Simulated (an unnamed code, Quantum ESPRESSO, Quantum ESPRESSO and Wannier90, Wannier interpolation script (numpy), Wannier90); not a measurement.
# 2H MnSe2 monolayer: intrinsic Hall effects

Aim: the intrinsic anomalous Hall and Nernst conductivities of 2H MnSe2 monolayer, and how far they are converged.

Main program and level: Quantum ESPRESSO and Wannier90; PBE, plane waves, spinors with spin–orbit coupling; Wannier interpolation.

**1. The starting structure**

The cell holds 3 atoms: 1 Mn and 2 Se. Cell: a = 3.300 Å, b = 3.300 Å, c = 16.350 Å, α = 90.0°, β = 90.0°, γ = 120.0°. own sheet built from covalent radii, 13 A of vacuum; start for a relaxation. Vacuum lies along c.

 

**2. Coarse relaxation**

The built sheet is only a guess, so atoms and in-plane cell are relaxed first, cheaply: no spin–orbit coupling and a coarse mesh. The height of the cell is held.

input.yaml

```yaml
crystal:
  lattice:
    - [3.29966, 0.0, 0.0]
    - [-1.64983, 2.857589, 0.0]
    - [0.0, 0.0, 16.35]
  atoms:
    - { symbol: Mn, position: [0.0, 0.0, 0.5], spin: 4.0 }
    - { symbol: Se, position: [0.33333333, 0.66666667, 0.60258482] }
    - { symbol: Se, position: [0.33333333, 0.66666667, 0.39741518] }
magnetization:
  spin_polarized: true
kpoints:
  mp_grid: { grid: [6, 6, 1] }
scf:
  occupations: { method: fermi_dirac, width: 0.05 }
  max_iter: 100
  lower_state_search: "off"
hamiltonian:
  xc: pbe
  pseudopotentials: { kind: paw, paw: { folder: soft_1 } }
relax:
  adjacent_minimum: "off"
  f_tol: 0.05
  max_steps: 40
  cell: { fix: [c, alpha, beta] }
```

Command:

```sh
$ dft run input.yaml --threads 4 --pin off --max-ram 10240MiB --backend cpu --events-out ev --progress --plain --runs-dir out
```

Numbers of over 12 decimals in the logs are rounded to 6 here.

Output:

```text
Engine: dft, aarch64-unknown-linux-gnu
Pseudopotentials: kind: paw
Pseudopotential: Mn, paw, valence charge 15, recommended cutoff 420 eV (normal), soft_1/Mn.paw
Pseudopotential: Se, paw, valence charge 16, recommended cutoff 420 eV (normal), soft_1/Se.paw
Functional definition: PBE
  parameter kappa = 0.804
  parameter beta = 0.066725
[...]
cell:  # Å, volume = 160.1196 Å³
    - [3.362777, 0, 0]
    - [-1.681388, 2.912250, 0]
    - [0, 0, 16.35]
  atoms:
    - { symbol: Mn, position: [3.7007434429898756e-17, 3.289549685743081e-17, 0.5] }
    - { symbol: Se, position: [0.333333, 0.666667, 0.592449] }
    - { symbol: Se, position: [0.333333, 0.666667, 0.407551] }
[key lines of the parts left out:]
SCF converged after 12 iterations
Magnetization: 2.2378 μB (24.6189 up, 22.3811 down)
Free energy (F): -14838.034124 eV
Fermi energy:    0.752427 eV
P = ⅓ Tr σ = 0.0182 GPa (0.182 kbar)
```

The job ended after 7.3 s (4 threads of Arm Neoverse V2, shared host; peak memory 0.45 GiB; 27 s of CPU time).

Step by step:

```tsv
step	energy less that of the first step (eV)	largest force component (eV/Å)	pressure (GPa)	volume (Å³)
1	0.0000	1.0855	-1.32	154.17
2	-0.1893	0.1977	-0.01	164.46
3	-0.1982	0.1104	-0.28	161.37
4	-0.2000	0.0518	-0.09	160.18
5	-0.2003	0.0047	0.01	160.12
6*	-0.2016	0.0038	0.02	160.12
```

Relaxation steps marked * repeat the geometry before them on a plane-wave basis chosen anew for their cell, so energy and pressure can jump there.

The run keeps the 12 symmetry operations that it works with, so distortions that break them were not tested.

```tsv
cell as run	before	after	change
a (Å)	3.300	3.363	+1.9 %
b (Å)	3.300	3.363	+1.9 %
```

The atoms that moved most (Å, along periodic axes as changes of fractional coordinates times the final cell, across vacuum about the mean position):

```tsv
atom	dx	dy	dz	length
Se2	0.000	0.000	-0.166	0.166
Se3	0.000	0.000	0.166	0.166
```

The relaxed structure:

```cif
data_structure
_symmetry_space_group_name_H-M 'P 1'
_symmetry_Int_Tables_number 1
_cell_length_a 3.3628
_cell_length_b 3.3628
_cell_length_c 16.3500
_cell_angle_alpha 90.000
_cell_angle_beta 90.000
_cell_angle_gamma 120.000
_cell_volume 160.12
loop_
_atom_site_label
_atom_site_type_symbol
_atom_site_fract_x
_atom_site_fract_y
_atom_site_fract_z
_atom_site_occupancy
Mn1 Mn 0.00000 0.00000 0.50000 1
Se2 Se 0.33333 0.66667 0.59245 1
Se3 Se 0.33333 0.66667 0.40755 1
```

**3. Relaxation**

A finer mesh and a tighter force limit finish the relaxation; a new start also renews the basis for the changed cell.

input.yaml, the sections that differ from step 2:

```yaml
crystal:
  lattice:
    - [3.362776555, 0.0, 0.0]
    - [-1.6813882775, 2.9122499239, 0.0]
    - [0.0, 0.0, 16.35]
  atoms:
    - { symbol: Mn, position: [0.0, 0.0, 0.5], spin: 4.0 }
    - { symbol: Se, position: [0.3333333333, 0.6666666667, 0.5924490853] }
    - { symbol: Se, position: [0.3333333333, 0.6666666667, 0.4075509147] }
kpoints:
  mp_grid: { grid: [8, 8, 1] }
relax:
  adjacent_minimum: "off"
  f_tol: 0.01
  max_steps: 60
  cell: { fix: [c, alpha, beta] }
# magnetization, scf, hamiltonian: as in step 2
```

Output:

```text
[...]
Crystal: 3 atoms, lattice volume = 160.120 Å³
Basis set: ecut = 420 eV, 3163 PW (Γ), exchange–correlation on 48×48×240 points (8 copies of the dense FFT grid, shifted against one another)
Bands: 31, of which v1, the nominal top of the filled ones, is band 24 counted from 1 (23 counted from 0)
Symmetry: 12 space group operations
[...]
P = ⅓ Tr σ = -0.0138 GPa (-0.138 kbar)
--- Relaxed structure (3 steps of the walk, 3 accepted, 1 SCFs on fresh bases) ---
[...]
cell:  # Å, volume = 159.1689 Å³
    - [3.352779, 0, 0]
    - [-1.676389, 2.903592, 0]
    - [0, 0, 16.35]
  atoms:
    - { symbol: Mn, position: [0, -2.878355989888598e-17, 0.5] }
    - { symbol: Se, position: [0.333333, 0.666667, 0.592834] }
    - { symbol: Se, position: [0.333333, 0.666667, 0.407166] }
[key lines of the parts left out:]
SCF converged after 7 iterations
Magnetization: 2.1824 μB (24.5912 up, 22.4088 down)
Free energy (F): -14838.048506 eV
Fermi energy:    0.785905 eV
```

It took 5.9 s on 4 threads; peak memory 0.46 GiB; 22 s of CPU time.

Relaxation path:

```tsv
step	energy less that of the first step (eV)	largest force component (eV/Å)	pressure (GPa)	volume (Å³)
1	0.0000	0.0274	-0.06	160.12
2	-0.0007	0.0282	-0.04	159.02
3	-0.0007	0.0046	-0.01	159.17
4*	-0.0006	0.0046	-0.01	159.17
```

Relaxation steps marked * repeat the geometry before them on a plane-wave basis chosen anew for their cell, so energy and pressure can jump there.

The run keeps the 12 symmetry operations that it works with, so distortions that break them were not tested.

```tsv
cell as run	before	after	change
a (Å)	3.363	3.353	-0.3 %
b (Å)	3.363	3.353	-0.3 %
```

Final coordinates:

```xyz
3
Lattice="3.3528 0.0000 0.0000 -1.6764 2.9036 0.0000 0.0000 0.0000 16.3500" Properties=species:S:1:pos:R:3
Mn    0.0000    0.0000    8.1750
Se    0.0000    1.9357    9.6928
Se    0.0000    1.9357    6.6572
```

The relaxations use PAW potentials, the runs below norm-conserving ones.

**4. Self-consistent run**

Without spin–orbit coupling the anomalous Hall conductivity of a collinear magnet vanishes, so the run uses two-component states. It also sets the energy scale for the windows of the Wannier step. With the coupling on, the direction of the moments lowers the symmetry and decides which components may be finite.

Starting order: parallel moments, majority spin along (0.00, 0.00, 1.00).

scf.in

```
&control
  calculation = 'scf', prefix = 'w', outdir = './tmp', pseudo_dir = './pseudo'
/
&system
  ibrav = 0, nat = 3, ntyp = 2
  ecutwfc = 82
  occupations = 'smearing', smearing = 'fd', degauss = 0.003675
  nbnd = 59
  noncolin = .true., lspinorb = .true.
  starting_magnetization(1) = 0.400, angle1(1) = 0.0000, angle2(1) = 0.0000
/
&electrons
  conv_thr = 1e-09, mixing_beta = 0.4, mixing_mode = 'plain', electron_maxstep = 100
/
CELL_PARAMETERS angstrom
 3.35277894 -0.00000000 0.00000000
 -1.67638947 2.90359173 0.00000000
 0.00000000 0.00000000 16.35000000
ATOMIC_SPECIES
 Mn 1.0 Mn.upf
 Se 1.0 Se.upf
ATOMIC_POSITIONS crystal
 Mn -0.00000000 -0.00000000 0.50000000
 Se 0.33333333 0.66666667 0.59283365
 Se 0.33333333 0.66666667 0.40716635
K_POINTS automatic
 7 7 1 0 0 0
```

Command:

```sh
$ OMP_NUM_THREADS=1 mpirun -n 4 pw.x -nk 4 -in scf.in > scf.out
```

Output:

```text
[excerpt: banner, timings and solver notes left out]
Program PWSCF v.7.5 starts
     bravais-lattice index     =            0
     lattice parameter (alat)  =       6.3358  a.u.
     unit-cell volume          =    1074.1250 (a.u.)^3
     number of atoms/cell      =            3
     number of atomic types    =            2
     number of electrons       =        47.00
     number of Kohn-Sham states=           59
     kinetic-energy cutoff     =      82.0000  Ry
     charge density cutoff     =     328.0000  Ry
     scf convergence threshold =      1.0E-09
     mixing beta               =       0.4000
     number of iterations used =            8  plain     mixing
     Exchange-correlation= PBE
                           (   1   4   3   4   0   0   0)
     Noncollinear calculation with spin-orbit
     celldm(1)=   6.335834  celldm(2)=   0.000000  celldm(3)=   0.000000
     celldm(4)=   0.000000  celldm(5)=   0.000000  celldm(6)=   0.000000
     crystal axes: (cart. coord. in units of alat)
               a(1) = (   1.000000  -0.000000   0.000000 )
               a(2) = (  -0.500000   0.866025   0.000000 )
               a(3) = (   0.000000   0.000000   4.876552 )
     reciprocal axes: (cart. coord. in units 2 pi/alat)
               b(1) = (  1.000000  0.577350 -0.000000 )
               b(2) = (  0.000000  1.154701 -0.000000 )
               b(3) = ( -0.000000 -0.000000  0.205063 )
     PseudoPot. # 1 for Mn read from file:
     ./pseudo/Mn.upf
     Pseudo is Norm-conserving + core correction, Zval = 15.0
     Generated using ONCVPSP code by D. R. Hamann
     PseudoPot. # 2 for Se read from file:
     ./pseudo/Se.upf
     Pseudo is Norm-conserving + core correction, Zval = 16.0
     Generated using ONCVPSP code by D. R. Hamann
     atomic species   valence    mass     pseudopotential
     Mn               15.00     1.00000     Mn( 1.00)
     Se               16.00     1.00000     Se( 1.00)
     12 Sym. Ops. (no inversion) found
   Cartesian axes
     site n.     atom                  positions (alat units)
         1        Mn     tau(   1) = (   0.0000000   0.0000000   2.4382759  )
         2        Se     tau(   2) = (  -0.0000000   0.5773503   2.8909840  )
         3        Se     tau(   3) = (  -0.0000000   0.5773503   1.9855678  )
     number of k points=    12  Fermi-Dirac smearing, width (Ry)=  0.0037
                       cart. coord. in units 2pi/alat
        k(    1) = (   0.0000000   0.0000000   0.0000000), wk =   0.0204082
[... cut ...]
     1.7372   2.5034   2.5365   2.6522   2.7841   3.5611   6.2904   6.6711
     7.7433   7.8817   8.0123
          k =-0.1429 0.5774 0.0000 ( 13477 PWs)   bands (ev):
   -79.6142 -77.0679 -49.0054 -48.5967 -48.0523 -47.4016 -47.4007 -47.3788
   -47.3782 -47.3635 -47.3607 -47.3529 -47.3461 -46.5266 -46.5220 -46.4953
   -46.4882 -46.4830 -46.4828 -46.4648 -46.4615 -46.4597 -46.4596 -46.4574
   -46.4526 -45.9167 -45.8722 -45.2250 -12.0982 -11.9693 -11.2369 -11.0894
    -4.8279  -4.7177  -3.8469  -3.6679  -3.1118  -2.7143  -2.2822  -1.8461
    -1.7524  -1.6243  -1.0799  -1.0706  -0.4646  -0.4094   0.3865   1.2691
     2.0012   2.4083   2.5974   2.7226   3.1132   3.5627   5.4055   5.8068
     8.1977   8.5713   8.6869
          k =-0.2857 0.4949 0.0000 ( 13483 PWs)   bands (ev):
   -79.6141 -77.0678 -49.0058 -48.5968 -48.0537 -47.4013 -47.4004 -47.3787
   -47.3783 -47.3640 -47.3604 -47.3531 -47.3451 -46.5275 -46.5216 -46.4967
   -46.4873 -46.4831 -46.4827 -46.4649 -46.4618 -46.4594 -46.4594 -46.4578
   -46.4523 -45.9152 -45.8716 -45.2273 -12.0275 -11.9002 -11.1763 -11.0287
    -4.2778  -4.1628  -3.7865  -3.3538  -3.0746  -2.9026  -2.8798  -2.6176
    -2.3660  -2.3360  -1.1872  -1.0845  -0.5933  -0.4252   0.5741   1.4436
     1.4885   2.2901   2.6644   2.7574   2.9107   3.6365   5.9214   6.3385
     7.2390   7.5396   9.0234
     the Fermi energy is     1.1540 ev
!    total energy              =    -702.73802138 Ry
     estimated scf accuracy    <          3.3E-10 Ry
     smearing contrib. (-TS)   =      -0.00193969 Ry
     internal energy E=F+TS    =    -702.73608169 Ry
     The total energy is F=E-TS. E is the sum of the following terms:
     one-electron contribution =   -2466.47208436 Ry
     hartree contribution      =    1230.01316000 Ry
     xc contribution           =    -133.39425282 Ry
     ewald contribution        =     667.11709548 Ry
     total magnetization       =    -0.00    -0.00     2.22 Bohr mag/cell
     absolute magnetization    =     3.03 Bohr mag/cell
     convergence has been achieved in  16 iterations
     XML data file, charge density, pseudopotentials, collected wavefunctions
     Called by init_run:
     Called by electrons:
     Called by c_bands:
     Called by *egterg:
     Called by h_psi:
     General routines
     Parallel routines
=------------------------------------------------------------------------------=
   JOB DONE.
=------------------------------------------------------------------------------=
=------------------------------------------------------------------------------=
   JOB DONE.
=------------------------------------------------------------------------------=
```

Numbers from this step:

```yaml
fermi_energy: 1.154 eV
magnetization: 0, 0, 2.22 μB
absolute_magnetization: 3.03 μB
```

Spin moment in the sphere by atom:

```tsv
atom	x (μB)	y (μB)	z (μB)	size
Mn1	0.00	0.00	2.47	2.47
Se2	0.00	0.00	-0.14	0.14
Se3	0.00	0.00	-0.14	0.14
```

The run ends ferromagnetic, in the typed pattern.

**5. Reference path**

A path that lies mostly off the mesh serves as the test of the interpolation.

bands.in

```
&control
  calculation = 'bands', prefix = 'w', outdir = './tmp', pseudo_dir = './pseudo', verbosity = 'low'
/
&system
  ibrav = 0, nat = 3, ntyp = 2
  ecutwfc = 82
  occupations = 'smearing', smearing = 'fd', degauss = 0.003675
  nbnd = 59
  noncolin = .true., lspinorb = .true.
  starting_magnetization(1) = 0.400, angle1(1) = 0.0000, angle2(1) = 0.0000
/
&electrons
  conv_thr = 1e-09, mixing_beta = 0.4, mixing_mode = 'plain', electron_maxstep = 100, diago_full_acc = .true.
/
CELL_PARAMETERS angstrom
 3.35277894 -0.00000000 0.00000000
 -1.67638947 2.90359173 0.00000000
 0.00000000 0.00000000 16.35000000
ATOMIC_SPECIES
 Mn 1.0 Mn.upf
 Se 1.0 Se.upf
ATOMIC_POSITIONS crystal
 Mn -0.00000000 -0.00000000 0.50000000
 Se 0.33333333 0.66666667 0.59283365
 Se 0.33333333 0.66666667 0.40716635
K_POINTS crystal_b
4
 0.00000000 0.00000000 0.00000000 10
 0.50000000 0.00000000 0.00000000 10
 0.33333333 0.33333333 0.00000000 10
 0.00000000 0.00000000 0.00000000 10
```

Command:

```sh
$ OMP_NUM_THREADS=1 mpirun -n 4 pw.x -nk 4 -in bands.in > bands.out
```

Output:

```text
[excerpt: banner, timings and solver notes left out]
[banner, memory and clock lines left out]
     bravais-lattice index     =            0
     lattice parameter (alat)  =       6.3358  a.u.
     unit-cell volume          =    1074.1250 (a.u.)^3
     number of atoms/cell      =            3
     number of atomic types    =            2
     number of electrons       =        47.00
     number of Kohn-Sham states=           59
     kinetic-energy cutoff     =      82.0000  Ry
     charge density cutoff     =     328.0000  Ry
     Exchange-correlation= PBE
[...]
-47.3756 -47.3624 -47.3618 -47.3534 -47.3508 -46.5285 -46.5232 -46.4909
   -46.4863 -46.4852 -46.4840 -46.4653 -46.4617 -46.4609 -46.4594 -46.4565
   -46.4550 -45.9024 -45.8873 -45.2010 -13.7374 -13.6377 -12.5318 -12.3768
    -4.6348  -4.3580  -2.1726  -2.1714  -1.4151  -1.3280  -0.8471  -0.7817
    -0.7075  -0.5660  -0.4778  -0.1367   0.0063   1.6368   2.4898   2.6106
     2.7459   2.9352   3.0070   3.2642   3.5226   3.6690   5.1598   5.2399
     5.8757   5.8912   6.3892
     XML data file, pseudopotentials, collected wavefunctions
```

Hardware: 4 MPI ranks.

**6. Non-self-consistent run**

This interface needs every point of a uniform mesh, without symmetry, and many empty states for the outer window.

nscf.in

```
&control
  calculation = 'nscf', prefix = 'w', outdir = './tmp', pseudo_dir = './pseudo', verbosity = 'low'
/
&system
  ibrav = 0, nat = 3, ntyp = 2
  ecutwfc = 82
  occupations = 'smearing', smearing = 'fd', degauss = 0.003675
  nbnd = 122
  noncolin = .true., lspinorb = .true.
  starting_magnetization(1) = 0.400, angle1(1) = 0.0000, angle2(1) = 0.0000
  nosym = .true., noinv = .true.
/
&electrons
  conv_thr = 1e-09, mixing_beta = 0.4, mixing_mode = 'plain', electron_maxstep = 100, diago_full_acc = .true.
/
CELL_PARAMETERS angstrom
 3.35277894 -0.00000000 0.00000000
 -1.67638947 2.90359173 0.00000000
 0.00000000 0.00000000 16.35000000
ATOMIC_SPECIES
 Mn 1.0 Mn.upf
 Se 1.0 Se.upf
ATOMIC_POSITIONS crystal
 Mn -0.00000000 -0.00000000 0.50000000
 Se 0.33333333 0.66666667 0.59283365
 Se 0.33333333 0.66666667 0.40716635
K_POINTS crystal
25
 0.0000000000 0.0000000000 0.0000000000 0.04000000
 0.0000000000 0.2000000000 0.0000000000 0.04000000
 0.0000000000 0.4000000000 0.0000000000 0.04000000
 ... (the rest of the uniform mesh)
```

Command:

```sh
$ OMP_NUM_THREADS=1 mpirun -n 4 pw.x -nk 4 -in nscf.in > nscf.out
```

Output:

```text
[excerpt: banner, timings and solver notes left out]
[banner, memory and clock lines left out]
     bravais-lattice index     =            0
     lattice parameter (alat)  =       6.3358  a.u.
     unit-cell volume          =    1074.1250 (a.u.)^3
     number of atoms/cell      =            3
     number of atomic types    =            2
     number of electrons       =        47.00
     number of Kohn-Sham states=          122
     kinetic-energy cutoff     =      82.0000  Ry
     charge density cutoff     =     328.0000  Ry
[...]
16.1178  16.1266  16.1357  16.1510  16.3443  16.3739  16.3871  16.4098
    17.7794  17.8472  18.4623  18.5282  18.5489  18.5829  19.2375  19.2654
    19.3854  19.4860  19.6407  19.6620  19.8979  20.0319  20.3064  20.5054
    21.7328  21.7695  21.7798  21.8081  22.1360  22.1521  22.7426  22.7568
    23.3655  23.5056
     the Fermi energy is     1.1334 ev
     (compare with:     1.1540 eV, computed in scf)
     XML data file, pseudopotentials, collected wavefunctions
```

**7. The interface to Wannier90**

Overlaps between neighbouring points give spreads and the position operator; the spin matrices serve the spin current.

pw2wan.in

```
&inputpp
  outdir = './tmp', prefix = 'w', seedname = 'w'
  write_mmn = .true., write_amn = .true., write_spn = .true., spn_formatted = .true.
/
```

Command:

```sh
$ OMP_NUM_THREADS=1 mpirun -n 4 pw2wannier90.x -in pw2wan.in > pw2wannier90.out
```

Output:

```text
[excerpt: banner, timings and solver notes left out]
[banner, memory and clock lines left out]
     Reading nscf_save data
     ./tmp/w.save/
     IMPORTANT: XC functional enforced from input :
     Exchange-correlation= PBE
                           (   1   4   3   4   0   0   0)
     Any further DFT definition will be discarded
     Please, verify this is what you really want
     Reading collected, re-writing distributed wavefunctions
      Spin CASE ( non-collinear )
  Wannier mode is: standalone
  -----------------
  *** Reading nnkp
  -----------------
[...]
0.000000    0.000000    2.438276  2  1  1    1.000000
[... cut ...]
  *** Compute  A projections
  Number of local k points =       25
  AMN calculated
  ---------------
  *** Compute  M
  ---------------
  Number of local k points =       25
  MMN calculated
  ------------------
  *** Compute  Spin
  ------------------
  Number of local k points =       25
  SPIN calculated
  *** Orbital terms are not computed
  *** SHC terms are not computed
  ----------------
  *** Write bands
  ----------------
  *** Plot info is not printed
  *** Parity info is not printed
  ------------
  *** Stop pp
  ------------
     Internal routines:
     Internal routines:
```

[end of part 1 of 3]

[Logs and program files are shortened in this print: banners, set-up blocks, solver, clock and traceback lines can be left out without a mark of their own.]

[Logs are printed without paths, hosts, clocks, repeated set-up lines and the standing remarks that a program may print on its own settings, such as how far it seeks lower states.]

[Hosts, paths, dates, database ids (printed as entryN), source tags and the programs' standing remarks are cut or masked in the printed files.]

[Where a cell is said to come from a database of computed structures, the database is the Materials Project.]

[Lattice constants of own cells that a recipe calls measured were typed without a cited source.]
